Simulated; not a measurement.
# AgBr (model cell, started as layered BN type): following an unstable mode, part 2 of 3

Wanted: the energy along a soft mode of AgBr (model cell, started as layered BN type) and the structure at the end.

DFT PBE, scalar-relativistic, plane waves, PAW; PAW set soft_1.

So far, highest frequency on the path or at a solved wavevector (cm⁻¹): step 2 (the dispersion) 142. Also lowest frequency on the path (cm⁻¹): step 2 -26.8.

The structure was built from a prototype and need not be the compound's stable phase.

## Step 6: Relaxation from the frozen mode

Starting from the lowest point found, all atoms and the cell are let go, so that strain and other modes of the same symmetry can join in.

Contents of input.yaml:

```yaml
crystal:
  lattice:
    - [4.7134688954, 0.0, 0.0]
    - [-2.3567344477, 4.0819838033, 0.0]
    - [0.0, 0.0, 6.2006314807]
  atoms:
    - { symbol: Ag, position: [0.3333333333, 0.6666666667, 0.2595571666] }
    - { symbol: Ag, position: [0.6666666667, 0.3333333333, 0.7595571666] }
    - { symbol: Br, position: [0.6666666667, 0.3333333333, 0.2370980883] }
    - { symbol: Br, position: [0.3333333333, 0.6666666667, 0.7370980883] }
kpoints:
  mp_grid: { grid: [9, 9, 6] }
hamiltonian:
  xc: pbe
  pseudopotentials: { kind: paw, paw: { folder: soft_1 } }
scf:
  occupations: { method: fixed }
output:
  forces: true
  stress: true
  eigenvalues: true
relax:
  adjacent_minimum: "off"
  f_tol: 0.002
  max_steps: 120
  cell: { stress_tol: 0.03 }
```

Command:

```bash
dft run input.yaml --threads 4 --pin off --max-ram 10240MiB --backend cpu --events-out ev --progress --plain --runs-dir out
```

Numbers of over 12 decimals in the logs are rounded to 6 here.

The program printed:

```text
[...]
Crystal: 4 atoms, lattice volume = 119.302 Å³
Basis set: ecut = 420 eV, 2283 PW (Γ), exchange–correlation on 64×64×90 points (8 copies of the dense FFT grid, shifted against one another)
Bands: 32, of which v1, the nominal top of the filled ones, is band 26 counted from 1 (25 counted from 0)
Symmetry: 12 space group operations
[...]
k-points: 48 of 486 (time reversal used)
[...]
SCF iter   1: F=—  HF=-20749.734440 eV  |F-HF|=—  |Δ(HF+E_count)|=         —  Δρ=3.95e-2  dr2=2.45e0  ethr=3.10e-3  ⟨swp⟩=4.2  Hψ=4874  notcnv=0  defer=188
[...]
SCF iter   8: F=-20748.952939 eV  HF=-20748.952939 eV  |F-HF|=3.22e-8  |Δ(HF+E_count)|=   4.76e-6  Δρ=5.15e-6  dr2=3.07e-8  ethr=1.92e-10  ⟨swp⟩=9.4  Hψ=9407  notcnv=0
SCF 1 converged in 8 iterations: F = -20748.952939 eV  dr2 = 3.07e-8
[...]
relax step   1: F+E_penalty+E_count = -20748.95293902 eV  Δ(F+E_penalty+E_count) = +0.000e0 eV  max|allowed force component| = 7.588e-3 eV/Å  Δτ_max = 0.0000 Å  P = +0.071 GPa  Ω = 119.302 Å³  (8 SCF iters, dr2 threshold 1.00e-7 eV, accepted)
Crystal: 4 atoms, lattice volume = 119.873 Å³
Basis set: ecut = 420 eV, 2331 PW (Γ), exchange–correlation on 64×64×90 points (8 copies of the dense FFT grid, shifted against one another)
[...]
iter 1 solved again at ethr=6.82e-7 eV; its pass at ethr=3.10e-3 eV (dr2=3.55e-4 eV) is discarded
[...]
SCF iter   4: F=-20748.953858 eV  HF=-20748.953858 eV  |F-HF|=4.77e-8  |Δ(HF+E_count)|=   4.91e-8  Δρ=1.11e-5  dr2=1.36e-7  ethr=3.02e-10  ⟨swp⟩=10.0  Hψ=7933  notcnv=0
SCF 2 converged in 4 iterations: F = -20748.953858 eV  dr2 = 1.36e-7
relax step   2: F+E_penalty+E_count = -20748.95385844 eV  Δ(F+E_penalty+E_count) = -9.194e-4 eV  max|allowed force component| = 1.433e-2 eV/Å  Δτ_max = 0.0050 Å  P = -0.028 GPa  Ω = 119.873 Å³  energy of the carried Pulay correction = -1.221e-4 eV  (4 SCF iters, dr2 threshold 1.57e-7 eV, accepted)
Crystal: 4 atoms, lattice volume = 122.921 Å³
Basis set: ecut = 420 eV, 2427 PW (Γ), exchange–correlation on 64×64×90 points (8 copies of the dense FFT grid, shifted against one another)
[...]
SCF iter   7: F=-20748.978651 eV  HF=-20748.978651 eV  |F-HF|=4.99e-8  |Δ(HF+E_count)|=   1.19e-7  Δρ=3.57e-6  dr2=3.09e-8  ethr=9.62e-11  ⟨swp⟩=9.0  Hψ=8475  notcnv=0
SCF 3 converged in 7 iterations: F = -20748.978651 eV  dr2 = 3.09e-8
relax step   3: F+E_penalty+E_count = -20748.97865123 eV  Δ(F+E_penalty+E_count) = -2.479e-2 eV  max|allowed force component| = 6.117e-2 eV/Å  Δτ_max = 0.1018 Å  P = -0.134 GPa  Ω = 122.921 Å³  energy of the carried Pulay correction = -7.573e-4 eV  (7 SCF iters, dr2 threshold 5.00e-8 eV, accepted)
[... from here on, the SCF cycles and remarks between the steps are left out ...]
relax step   4: F+E_penalty+E_count = -20749.01050844 eV  Δ(F+E_penalty+E_count) = -3.186e-2 eV  max|allowed force component| = 7.111e-2 eV/Å  Δτ_max = 0.0815 Å  P = -0.289 GPa  Ω = 125.691 Å³  energy of the carried Pulay correction = -1.312e-3 eV  (7 SCF iters, dr2 threshold 2.34e-7 eV, accepted)
relax step   5: F+E_penalty+E_count = -20749.03165292 eV  Δ(F+E_penalty+E_count) = -2.114e-2 eV  max|allowed force component| = 3.378e-2 eV/Å  Δτ_max = 0.1052 Å  P = -0.353 GPa  Ω = 126.994 Å³  energy of the carried Pulay correction = -1.567e-3 eV  (7 SCF iters, dr2 threshold 3.74e-7 eV, accepted)
relax step   6: F+E_penalty+E_count = -20749.02896081 eV  Δ(F+E_penalty+E_count) = +2.692e-3 eV  max|allowed force component| = 2.653e-3 eV/Å  Δτ_max = 0.0041 Å  P = +0.733 GPa  Ω = 122.438 Å³  energy of the carried Pulay correction = -6.584e-4 eV  (6 SCF iters, dr2 threshold 4.00e-7 eV, rejected (line search))
relax step   7: F+E_penalty+E_count = -20749.03452300 eV  Δ(F+E_penalty+E_count) = -2.870e-3 eV  max|allowed force component| = 1.850e-2 eV/Å  Δτ_max = 0.0074 Å  P = -0.060 GPa  Ω = 125.590 Å³  energy of the carried Pulay correction = -1.293e-3 eV  (9 SCF iters, accepted)
relax step   8: F+E_penalty+E_count = -20749.03489707 eV  Δ(F+E_penalty+E_count) = -3.741e-4 eV  max|allowed force component| = 8.462e-5 eV/Å  Δτ_max = 0.0031 Å  P = +0.012 GPa  Ω = 125.299 Å³  energy of the carried Pulay correction = -1.235e-3 eV  (5 SCF iters, dr2 threshold 9.51e-8 eV, accepted)
relax step   9: F+E_penalty+E_count = -20749.04015166 eV  Δ(F+E_penalty+E_count) = -5.255e-3 eV  max|allowed force component| = 1.701e-3 eV/Å  Δτ_max = 0.0000 Å  P = +0.101 GPa  Ω = 125.299 Å³  stress off target by 2.62e-1 GPa  SCF on the basis re-selected at this cell (its energy is not comparable with the rows above)  (7 SCF iters)
relax step  10: F+E_penalty+E_count = -20749.04137240 eV  Δ(F+E_penalty+E_count) = -1.221e-3 eV  max|allowed force component| = 4.661e-4 eV/Å  Δτ_max = 0.0113 Å  P = +0.020 GPa  Ω = 125.724 Å³  energy of the carried Pulay correction = -8.165e-5 eV  (5 SCF iters, dr2 threshold 1.72e-7 eV, accepted)
relax step  11: F+E_penalty+E_count = -20749.04168696 eV  Δ(F+E_penalty+E_count) = -3.146e-4 eV  max|allowed force component| = 1.449e-3 eV/Å  Δτ_max = 0.0102 Å  P = +0.000 GPa  Ω = 125.836 Å³  energy of the carried Pulay correction = -9.964e-5 eV  (6 SCF iters, dr2 threshold 2.49e-8 eV, accepted)
Basis set: ecut = 420 eV, 2479 PW (Γ), exchange–correlation on 60×60×100 points (8 copies of the dense FFT grid, shifted against one another)
[...]
SCF iter   6: F=-20749.041776 eV  HF=-20749.041776 eV  |F-HF|=2.18e-11  |Δ(HF+E_count)|=  2.18e-10  Δρ=1.23e-7  dr2=9.31e-12  ethr=1.00e-12  ⟨swp⟩=11.2  Hψ=10420  notcnv=0
SCF 12 converged in 6 iterations: F = -20749.041776 eV  dr2 = 9.31e-12
relax step  12: F+E_penalty+E_count = -20749.04177601 eV  Δ(F+E_penalty+E_count) = -8.905e-5 eV  max|allowed force component| = 1.302e-3 eV/Å  Δτ_max = 0.0000 Å  P = -0.001 GPa  Ω = 125.836 Å³  stress off target by 2.39e-3 GPa  SCF on the basis re-selected at this cell (its energy is not comparable with the rows above)  (6 SCF iters)
[...]
SCF converged after 6 iterations
Free energy (F): -20749.041776 eV
[...]
Internal energy: -20749.041776 eV  (E = F + TS)
E sigma→0 (E₀):  -20749.041776 eV
Fermi energy:    4.506441 eV
[...]
--- Forces (eV/Å), atoms counted from 1 ---
  atom   1  Ag    -0.00000000    -0.00000000    -0.00130187
  atom   2  Ag     0.00000000     0.00000000    -0.00130187
  atom   3  Br     0.00000000     0.00000000     0.00130255
  atom   4  Br    -0.00000000    -0.00000000     0.00130255
  max |Σ_I F_I| component: 1.36e-6 eV/Å
--- Stress (GPa, compression-positive) ---
       -0.002044      -0.000000      -0.000000
       -0.000000      -0.002044      -0.000000
       -0.000000      -0.000000       0.002389
  P = ⅓ Tr σ = -0.0006 GPa (-0.006 kbar)
--- Band table (eV; the first three rows and the last of 48) ---
  k-point 0: bands = [... 22 lower, 3.9437, 4.4300, 4.5064, 4.5064, 5.6507, 7.6386, 11.4422, 11.7252, ... 2 higher]
  k-point 1: bands = [... 22 lower, 3.9803, 4.1857, 4.4678, 4.4678, 5.9591, 7.6083, 11.2703, 11.6958, ... 2 higher]
  k-point 2: bands = [... 22 lower, 4.0812, 4.0812, 4.3628, 4.3628, 6.5505, 7.4672, 10.9591, 11.1770, ... 2 higher]
  k-point 47: bands = [... 22 lower, 3.0584, 3.0584, 3.6021, 3.6021, 9.0975, 9.0975, 10.7896, 10.7896, ... 2 higher]
--- Relaxed structure (10 steps of the walk, 9 accepted, 2 SCFs on fresh bases) ---
  F+E_penalty+E_count = -20749.04177601 eV   max|allowed force component| = 1.302e-3 eV/Å   (the final SCF, on the basis selected at the relaxed cell)
  cell:  # Å, volume = 125.8363 Å³
    - [4.473767, 0, 0]
    - [-2.236883, 3.874396, 0]
    - [0, 0, 7.259867]
  atoms:
    - { symbol: Ag, position: [0.333333, 0.666667, 0.309683] }
    - { symbol: Ag, position: [0.666667, 0.333333, 0.809683] }
    - { symbol: Br, position: [0.666667, 0.333333, 0.186972] }
    - { symbol: Br, position: [0.333333, 0.666667, 0.686972] }
```

Elapsed: 46 s, on 4 threads of Arm Neoverse V2, shared host; peak memory 0.52 GiB; 3 min of CPU time.

Step by step:

```
step  energy less that of the first step (eV)  largest force component (eV/Å)  pressure (GPa)  volume (Å³)
   1                                   0.0000                          0.0076            0.07       119.30
   2                                  -0.0009                          0.0143           -0.03       119.87
   3                                  -0.0257                          0.0612           -0.13       122.92
   4                                  -0.0576                          0.0711           -0.29       125.69
   5                                  -0.0787                          0.0338           -0.35       126.99
   6                                  -0.0760                          0.0027            0.73       122.44
   7                                  -0.0816                          0.0185           -0.06       125.59
   8                                  -0.0820                          0.0001            0.01       125.30
  9*                                  -0.0872                          0.0017            0.10       125.30
  10                                  -0.0884                          0.0005            0.02       125.72
  11                                  -0.0887                          0.0014            0.00       125.84
 12*                                  -0.0888                          0.0013            0.00       125.84
```

Relaxation steps marked * repeat the geometry before them on a plane-wave basis chosen anew for their cell, so energy and pressure can jump there. Relaxation step 6 was tried and not accepted.

Forces are held to the 12 operations that the run works with; a distortion that breaks them can't arise in this run.

```
     cell as run  before  after   change
           a (Å)   4.713  4.474   -5.1 %
           b (Å)   4.713  4.474   -5.1 %
           c (Å)   6.201  7.260  +17.1 %
volume (Å³/atom)   29.83  31.46   +5.5 %
```

The atoms that moved most (Å, as changes of fractional coordinates times the final cell):

```
atom     dx     dy      dz  length
 Ag2  0.000  0.000   0.364   0.364
 Br4  0.000  0.000  -0.364   0.364
 Br3  0.000  0.000  -0.364   0.364
 Ag1  0.000  0.000   0.364   0.364
```

The relaxed structure:

```xyz
4
Lattice="4.4738 0.0000 0.0000 -2.2369 3.8744 0.0000 0.0000 0.0000 7.2599" Properties=species:S:1:pos:R:3 pbc="T T T"
Ag    0.0000    2.5829    2.2483
Ag    2.2369    1.2915    5.8782
Br    2.2369    1.2915    1.3574
Br    0.0000    2.5829    4.9873
```

Numbers from this step:

```
pressure          : -5.66e-4 GPa
gap on the k-mesh : 1.144 eV
volume per atom   : 31.46 Å³
```

The distorted start has space group P6_3mc; the relaxation ends in P6_3mc.

## Step 7: The new phase in its own primitive cell

The relaxed structure is symmetrised, reduced to its primitive cell and relaxed tightly, as its phonons need.

input.yaml, the sections that differ from step 6:

```yaml
crystal:
  lattice:
    - [4.4737666014, 0.0, 0.0]
    - [-2.2368833007, 3.8743955274, 0.0]
    - [0.0, 0.0, 7.2598673686]
  atoms:
    - { symbol: Ag, position: [0.3333333333, 0.6666666667, 0.3096829335] }
    - { symbol: Ag, position: [0.6666666667, 0.3333333333, 0.8096829335] }
    - { symbol: Br, position: [0.6666666667, 0.3333333333, 0.1869723214] }
    - { symbol: Br, position: [0.3333333333, 0.6666666667, 0.6869723214] }
kpoints:
  mp_grid: { grid: [9, 9, 4] }
relax:
  adjacent_minimum: "off"
  f_tol: 0.001
  max_steps: 60
  cell: { stress_tol: 0.01 }
# hamiltonian, scf, output: as in step 6
```

The program printed:

```text
[...]
Crystal: 4 atoms, lattice volume = 125.836 Å³
Basis set: ecut = 420 eV, 2479 PW (Γ), exchange–correlation on 60×60×100 points (8 copies of the dense FFT grid, shifted against one another)
Bands: 32, of which v1, the nominal top of the filled ones, is band 26 counted from 1 (25 counted from 0)
Symmetry: 12 space group operations
[...]
--- Relaxed structure (2 steps of the walk, 2 accepted, 1 SCFs on fresh bases) ---
[...]
cell:  # Å, volume = 125.8355 Å³
    - [4.473843, 0.0, 0]
    - [-2.236922, 3.874462, 0]
    - [0, 0, 7.259574]
  atoms:
    - { symbol: Ag, position: [0.333333, 0.666667, 0.309643] }
    - { symbol: Ag, position: [0.666667, 0.333333, 0.809643] }
    - { symbol: Br, position: [0.666667, 0.333333, 0.187012] }
    - { symbol: Br, position: [0.333333, 0.666667, 0.687012] }
[key lines of the parts left out:]
SCF converged after 5 iterations
Free energy (F): -20749.041725 eV
Fermi energy:    4.506751 eV
P = ⅓ Tr σ = -0.0001 GPa (-0.001 kbar)
```

Elapsed: 9.3 s, on 4 threads; peak memory 0.49 GiB; 36 s of CPU time.

Little changed from the start: no atom moved by 0.005 Å and no cell edge by 0.1 %.

Numbers from this step:

* pressure: -1.47e-4 GPa
* direct gap on mesh: 1.144 eV

The largest force component left is 0.75 meV/Å and the pressure is 0.000 GPa, within the tolerances set. The cell now holds 31.46 Å³/atom.

(Part 2 of 3 ends here.)

[Logs are printed without paths, hosts, clocks, repeated set-up lines and the standing remarks that a program may print on its own settings, such as how far it seeks lower states.]

[Hosts, paths, dates, database ids (printed as entryN), source tags and the programs' standing remarks are cut or masked in the printed files.]
